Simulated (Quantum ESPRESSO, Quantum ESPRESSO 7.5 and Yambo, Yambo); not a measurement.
# Te2W (2H monolayer): one start, several treatments of the self-energy

Aim: compare treatments of exchange, screening and correlation for the gap of Te2W (2H monolayer).

Program: Quantum ESPRESSO 7.5 and Yambo 5.3.0. Level of theory: PBE and many-body steps on it, plane waves. Results are calculated unless marked as measured.

## 1. The structure

The cell holds 3 atoms: 1 W and 2 Te. Its edges and angles: a = 3.563 Å, b = 3.563 Å, c = 17.000 Å, α = 90.0°, β = 90.0°, γ = 120.0°. Vacuum lies along c.

The structure was relaxed with PBE. The runs that relaxed it are not among those shown. Spin-orbit coupling is left out unless a step names it.

## 2. Empty states on the mesh, 6×6×1 mesh, 279 bands

This step: Quantum ESPRESSO 7.5; DFT, PBE, plane waves, norm-conserving pseudopotentials.

The sums over transitions need many empty states on a uniform mesh; this step solves for them.

File pw.in:

```
&control
  calculation = 'nscf'
  prefix = 'x'
  outdir = 'o'
  pseudo_dir = 'pseudo'
/
&system
  ibrav = 0
  nat = 3
  ntyp = 2
  ecutwfc = 88.0
  nbnd = 279
  force_symmorphic = .true.
/
&electrons
  conv_thr = 1e-9
  electron_maxstep = 80
  diago_full_acc = .true.
  diago_thr_init = 5e-6
/
ATOMIC_SPECIES
  W 183.84 W.upf
  Te 127.6 Te.upf
CELL_PARAMETERS angstrom
  3.5631812421 -0.0000000000 0.0000000000
  -1.7815906210 3.0858054739 0.0000000000
  0.0000000000 0.0000000000 17.0000000000
ATOMIC_POSITIONS crystal
  W 0.3333333333 0.6666666667 0.5000000000
  Te 0.6666666667 0.3333333333 0.6068176499
  Te 0.6666666667 0.3333333333 0.3931823501
K_POINTS automatic
  6 6 1 0 0 0
```

Launch:

```
> OMP_NUM_THREADS=1 mpirun -n 4 pw.x -nk 4 -in pw.in > pw.out
```

Output:

```text
Program PWSCF v.7.5 starts

     This program is part of the open-source Quantum ESPRESSO suite
     for quantum simulation of materials; please cite
         "P. Giannozzi et al., J. Phys.:Condens. Matter 21 395502 (2009);
         "P. Giannozzi et al., J. Phys.:Condens. Matter 29 465901 (2017);
         "P. Giannozzi et al., J. Chem. Phys. 152 154105 (2020);
     in publications or presentations arising from this work. More details at

     Atomic positions and unit cell read from directory:
     o/x.save/

     Message from routine setup:
[...]
22.8952  22.9865  23.3474  23.4465  24.0132  24.4998  24.7969  25.0285
     [... 23 further rows ...]
    66.4730  66.7284  66.7998  66.9932  67.1484  67.4075  67.8067  67.9487
    68.5316  68.5766  68.7830  68.8890  69.2966  69.3621  69.4916

          k = 0.0000-0.5774 0.0000 ( 17584 PWs)   bands (ev):

     [... further k-points ...]

     highest occupied, lowest unoccupied level (ev):     2.9039    3.9555

     XML data file, pseudopotentials, collected wavefunctions

=------------------------------------------------------------------------------=
   JOB DONE.
=------------------------------------------------------------------------------=
```

The job ended after 3.4 min (4 MPI ranks of Arm Neoverse V1, shared host; peak memory 2 GiB; 13 min of CPU time).

Numbers from this step:

```
gap                                                           : 1.052 eV
k of the valence top                                          : 0.3333, 0.3333, 0
k of the conduction bottom                                    : 0.3333, 0.3333, 0
least direct gap                                              : 1.052 eV
k points computed                                             : 7
lowest point of the top converged band, above the valence top : 65.4925 eV
```

On this mesh the gap is 1.052 eV.

The density comes from a self-consistent run that is not shown.

## 3. Conversion and set-up

This step: Yambo 5.3.0; conversion and set-up on PBE, plane waves, norm-conserving pseudopotentials.

The states are converted to the many-body program's format and the q mesh is built.

Launch:

```
> (cd o/x.save; p2y > p2y.log; mv SAVE ../..); yambo > setup.log
```

Output:

```text
 Yambo, version 5.3.0

 [02] CORE Variables Setup
 =========================

  [02.01] Unit cells
  ==================

  Cell kind             :  HCP
  Atoms in the cell     :  W  Te
  number of W  atoms    :  1
  number of Te atoms    :  2

  List of atomic masses
  Mass of W     :  183.8400
  Mass of Te    :  127.6000

  List of atomic coordinates    : [cc]
  W1       : -0.27368E-09   3.8876       16.063      order 1
  Te1       :   3.36672   1.94378  19.49423  order 2
  Te2       :   3.36672   1.94378  12.63112  order 3

[...]
BZ  Q-points                                      :   36

 K/Q-points units:
 rlu = crystal or reduced units; cc = cartesian coordinates; iku = interal k-units

 Q [1]          [rlu]:  0.000000  0.000000  0.000000
 Q [2]          [rlu]: -0.18143E-16  0.16667       0.0000
 Q [3]          [rlu]: -0.36286E-16  0.33333       0.0000
 Q [4]          [rlu]:  0.54429E-16 -0.50000       0.0000
 Q [5]          [rlu]:  0.166667  0.166667  0.000000
 Q [6]          [rlu]:  0.166667  0.333333  0.000000
 Q [7]          [rlu]:  0.333333  0.333333  0.000000

  [03.01] X indexes
  =================

   [03.01.01] Sigma indexes
   ========================

 [06] Game Over & Game summary
```

## 4. G0W0, Godby-Needs plasmon pole

Now the one-shot GW correction: screening in the RPA, then the self-energy of the levels asked for.

This step: G0W0 on PBE, plane waves, norm-conserving pseudopotentials.

File gw2.in:

```
HF_and_locXC
gw0
dyson
ppa
em1d
rim_cut
rim_w
RandQpts= 3000000
RandGvec= 100 RL
CUTGeo= "slab z"
RandGvecW= 9 RL
EXXRLvcs= 88 Ry
VXCRLvcs= 352 Ry
Chimod= "HARTREE"
% BndsRnXp
 1 | 146 |
%
NGsBlkXp= 8 Ry
% LongDrXp
 1 | 1 | 0 |
%
% GbndRnge
 1 | 146 |
%
DysSolver= "n"
ExtendOut
PPAPntXp= 27.21138 eV
% QPkrange
 7 | 7 | 30 | 33 |
 1 | 1 | 30 | 33 |
%
```

Launch:

```
> OMP_NUM_THREADS=1 mpirun -n 4 yambo -F gw2.in -J gw2 -C gw2 > gw2.log
```

Output:

```text
 Yambo, version 5.3.0

 [02] CORE Variables Setup
 =========================

  [... cell, symmetries and grids as in the set-up ...]

  [02.05] Energies & Occupations
  ==============================

  [X] === General ===
  [X] Electronic Temperature                        :  0.000000  0.000000 [eV K]
  [X] Bosonic    Temperature                        :  0.000000  0.000000 [eV K]
  [X] Finite Temperature mode                       : no
  [X] El. density                                   :  0.33169E+24 [cm-3]
  [X] Fermi Level                                   :  2.903854 [eV]

  [X] === Gaps and Widths ===
  [X] Conduction Band Min                           :  1.051632 [eV]
  [X] Valence Band Max                              :  0.000000 [eV]
  [X] Filled Bands                                  :  31
  [X] Empty Bands                                   :   32  279
  [X] Direct Gap                                    :  1.051632 [eV]
  [X] Direct Gap localized at k                     :   7
  [X] Indirect Gap                                  :  1.051632 [eV]
  [X] Indirect Gap between kpts                     :   7   7
  [X] Last valence band width                       :  0.859828 [eV]
  [X] 1st conduction band width                     :  1.956923 [eV]

 [03] Transferred momenta grid and indexing
 ==========================================

 IBZ Q-points                                      :   7
 BZ  Q-points                                      :   36

 K/Q-points units:
 rlu = crystal or reduced units; cc = cartesian coordinates; iku = interal k-units

 Q [1]          [rlu]:  0.000000  0.000000  0.000000
 Q [2]          [rlu]: -0.18143E-16  0.16667       0.0000
 Q [3]          [rlu]: -0.36286E-16  0.33333       0.0000
 Q [4]          [rlu]:  0.54429E-16 -0.50000       0.0000
 Q [5]          [rlu]:  0.166667  0.166667  0.000000
 Q [6]          [rlu]:  0.166667  0.333333  0.000000
 Q [7]          [rlu]:  0.333333  0.333333  0.000000

 [04] Coloumb potential Random Integration (RIM)
 ===============================================

 Performing RIM of v_slab

  [04.01] RIM initialization
  ==========================

  * Diagonal components only detected *

  8 x (sBL volume)        :  0.043699 [a.u.]
  sBZ random points       :  3000000
  Points outside the sBZ  :  24001124
  RL volume               :  0.196647 [a.u.]
  Integrated volume       :  0.196638 [a.u.]

  [04.02] RIM integrals
  =====================

  Gamma point sphere radius             :  0.042166 [a.u.]
  Points outside the sphere             :  2398760
  [Int_sBZ(q=0) 1/q^2]*(Vol_sBZ)^(-1/3) =:  7.597064
                                 should be <:  7.795600

  Summary of Coulomb integrals for non-metallic bands |Q|[au] RIM/Bare

  Q [1] 0.100000E-4 0.974532 * Q [2] 0.179581 1.053537
  Q [5] 0.311044 1.038070 * Q [3] 0.359163 1.031120
  Q [6] 0.475128 1.019383 * Q [4] 0.538744 1.015635
  Q [7] 0.622088 1.011488
  Non-periodic chartesian directions : none
  Optical renormalization            :  32.12534 [au]
  Polarizability dimension           : length

 [05] Coloumb potential CutOffslab
 =================================

 Cut directionsZ
 Slab Cutoff:Z
 Symmetry test passed : yes

 [WARNING] [Xp] User bands 1-146 break level degeneracy

 [06] Dipoles
 ============

  [06.01] Setup: observables and procedures
  =========================================

  [WARNING] [x,Vnl] slows the Dipoles computation. To neglect it rename the ns.kb_pp file

 [07] Dynamic Dielectric Matrix (PPA)
 ====================================

 [WR./gw2//ndb.pp]---------------------------------------------------------------
  Brillouin Zone Q/K grids (IBZ/BZ)                :    7   36    7   36
  RL vectors                                       :  21101 [WF]
  Coulomb cutoff potential                         : slab z
  Electronic Temperature                           :  0.000000 [K]
  Bosonic    Temperature                           :  0.000000 [K]
[...]
E_xc :  -97.07345 [Ry]

  Local XC kind (lXC) : Perdew, Burke & Ernzerhof(X)+Perdew, Burke & Ernzerhof(C)
  Non-Local XC kind (nlXC) : Hartree-Fock

  Corrections @ K [1] :  [eV]
 <30|nlXC|30> = -16.56206  0.44257E-18 <30|lXC|30> = -15.69477 -0.75527E-15
 <31|nlXC|31> = -14.81687  0.42187E-17 <31|lXC|31> = -14.15362 -0.28323E-15
 <32|nlXC|32> = -10.57776 -0.30790E-18 <32|lXC|32> = -14.71679 -0.23602E-16
 <33|nlXC|33> = -10.57775 -0.20786E-18 <33|lXC|33> = -14.71679  0.37763E-15

  Corrections @ K [7] :  [eV]
 <30|nlXC|30> = -16.28050 -0.13871E-17 <30|lXC|30> = -14.09000 -0.14161E-15
 <31|nlXC|31> = -14.70542  0.10596E-16 <31|lXC|31> = -14.67974  0.000000
 <32|nlXC|32> = -11.44406  0.17195E-17 <32|lXC|32> = -15.56507  0.14161E-15
 <33|nlXC|33> = -9.681105  0.94506E-18 <33|lXC|33> = -13.95716  0.000000

  [08.01] Hartree-Fock occupations report
  =======================================

  [Hartree-Fock] === General ===
  [Hartree-Fock] Electronic Temperature             :  0.000000  0.000000 [eV K]
  [Hartree-Fock] Bosonic    Temperature             :  0.000000  0.000000 [eV K]
  [Hartree-Fock] Finite Temperature mode            : no
  [Hartree-Fock] El. density                        :  0.33169E+24 [cm-3]
  [Hartree-Fock] Fermi Level                        :  2.903854 [eV]

  [Hartree-Fock] === Gaps and Widths ===
  [Hartree-Fock] Conduction Band Min                :  1.343402 [eV]
  [Hartree-Fock] Valence Band Max                   : -0.025681 [eV]
  [Hartree-Fock] Filled Bands                       :  31
  [Hartree-Fock] Empty Bands                        :   32  279
  [Hartree-Fock] Direct Gap                         :  1.972921 [eV]
  [Hartree-Fock] Direct Gap localized at k          :   5
  [Hartree-Fock] Indirect Gap                       :  1.369083 [eV]
  [Hartree-Fock] Indirect Gap between kpts          :   7   5
  [Hartree-Fock] Last valence band width            :  1.145664 [eV]
  [Hartree-Fock] 1st conduction band width          :  5.804180 [eV]

 [09] Dyson equation: Newton solver
 ==================================

  [09.01] RIM-W interpolation
  ===========================

  [WARNING] RIM-W works only for 2D semiconductors with slab cutoff
  Found compatible q grid: 2D
  q_min[ 1 ]:  0.16667      0.21503E-11   0.0000     [rlu]
   0.166667  0.083333  0.000000 [iku]
  q_min[ 2 ]:  0.18143E-16  0.16667       0.0000     [rlu]
   0.18143E-16  0.16667       0.0000     [iku]
  G-vectors :   9
  G-vectors loaded:   63
  Number of interpolated frequencies:  2

  Evaluating coefficients q = 0
  Evaluating coefficients q = 0

  [09.02] RIM-W integrals
  =======================

  8 x (sBL volume)        :  0.043699 [a.u.]
  sBZ random points       :  3000000
  Points outside the sBZ  :  24001124
  RL volume               :  0.196647 [a.u.]
  Integrated volume       :  0.196638 [a.u.]

  [09.03] RIM integrals
  =====================

  Comparison between head Wc = W - v averages: < Wc > [au] RIM-W/RIM

   < -Wc [Q = 1] > 0.427410E-1 0.849155E-4 * < -Wc [Q = 2] > 0.005414 0.005231
   < -Wc [Q = 3] > 0.967856E-3 0.949689E-3 * < -Wc [Q = 4] > 0.331145E-3 0.327780E-3
   < -Wc [Q = 5] > 0.001404 0.001371 * < -Wc [Q = 6] > 0.465469E-3 0.460379E-3
   < -Wc [Q = 7] > 0.224334E-3 0.222839E-3

  Comparison between head Wc = W - v averages: < Wc > [au] RIM-W/RIM

   < -Wc [G = 1,G`=0] > 0.427410E-1 0.849155E-4 * < -Wc [G = 2,G`=0] >-0.002462 0.000000
   < -Wc [G = 3,G`=0] >-0.002462 0.000000 * < -Wc [G = 4,G`=0] >-0.347973E-4  0.00000
   < -Wc [G = 5,G`=0] >-0.347973E-4  0.00000 * < -Wc [G = 6,G`=0] > 0.175139E-3  0.00000
   < -Wc [G = 7,G`=0] > 0.175139E-3  0.00000 * < -Wc [G = 8,G`=0] >-0.175759E-4  0.00000
   < -Wc [G = 9,G`=0] >-0.175759E-4  0.00000

 [10] G0W0 (W PPA)
 =================

 [  GW  ] Bands range     :    1  146
 [GW/PPA] G damping       :  0.100000 [eV]

 QP @ state[ 1 ] K range:  1  1
 QP @ state[ 1 ] b range:   30   33
 QP @ state[ 2 ] K range:   7   7
 QP @ state[ 2 ] b range:   30   33

  Sc/G bands                                       :    1  146
  Sc/G damping                                     :  0.100000 ev
  Sc bands terminator                              : no
  Sx RL components                                 :  17501

  QP @ state[ 1 ] K range                          :  1  1
  QP @ state[ 1 ] b range                          :   30   33
  QP @ state[ 2 ] K range                          :   7   7
  QP @ state[ 2 ] b range                          :   30   33
  GF energies kind                                 : Perdew, Burke & Ernzerhof(X)+Perdew, Burke & Ernzerhof(C)
  GF WF`s kind                                     : Perdew, Burke & Ernzerhof(X)+Perdew, Burke & Ernzerhof(C)
  Xs energies kind                                 : Perdew, Burke & Ernzerhof(X)+Perdew, Burke & Ernzerhof(C)
  Xs WF`s kind                                     : Perdew, Burke & Ernzerhof(X)+Perdew, Burke & Ernzerhof(C)

 [14] Game Over & Game summary
```

Numbers from this step:

```yaml
g0w0_gap_on_the_points_computed: 1.742 eV
starting_gap_on_the_mesh: 1.052 eV
k_of_the_valence_top: 0.3333, 0.3333, 0
k_of_the_conduction_bottom: 0.3333, 0.3333, 0
least_direct_g0w0_gap_on_the_computed_points: 1.742 eV
z_at_the_valence_top: 0.7327
z_at_the_conduction_bottom: 0.7270
```

The gap on the mesh goes from 1.05 eV to 1.74 eV, a correction of +0.69 eV.

(Part 1 of 2 ends here.)

[Paths, hosts, dates, memory and timing lines, banners, echoed tables and standing remarks are left out of the program output.]

[Logs are printed without paths, hosts, clocks, repeated set-up lines and the standing remarks that a program may print on its own settings, such as how far it seeks lower states.]

[Runs of the session that timed out or met a known fault of the program may be left out.]

[Hosts, paths, dates, database ids (printed as entryN), source tags and the programs' standing remarks are cut or masked in the printed files.]
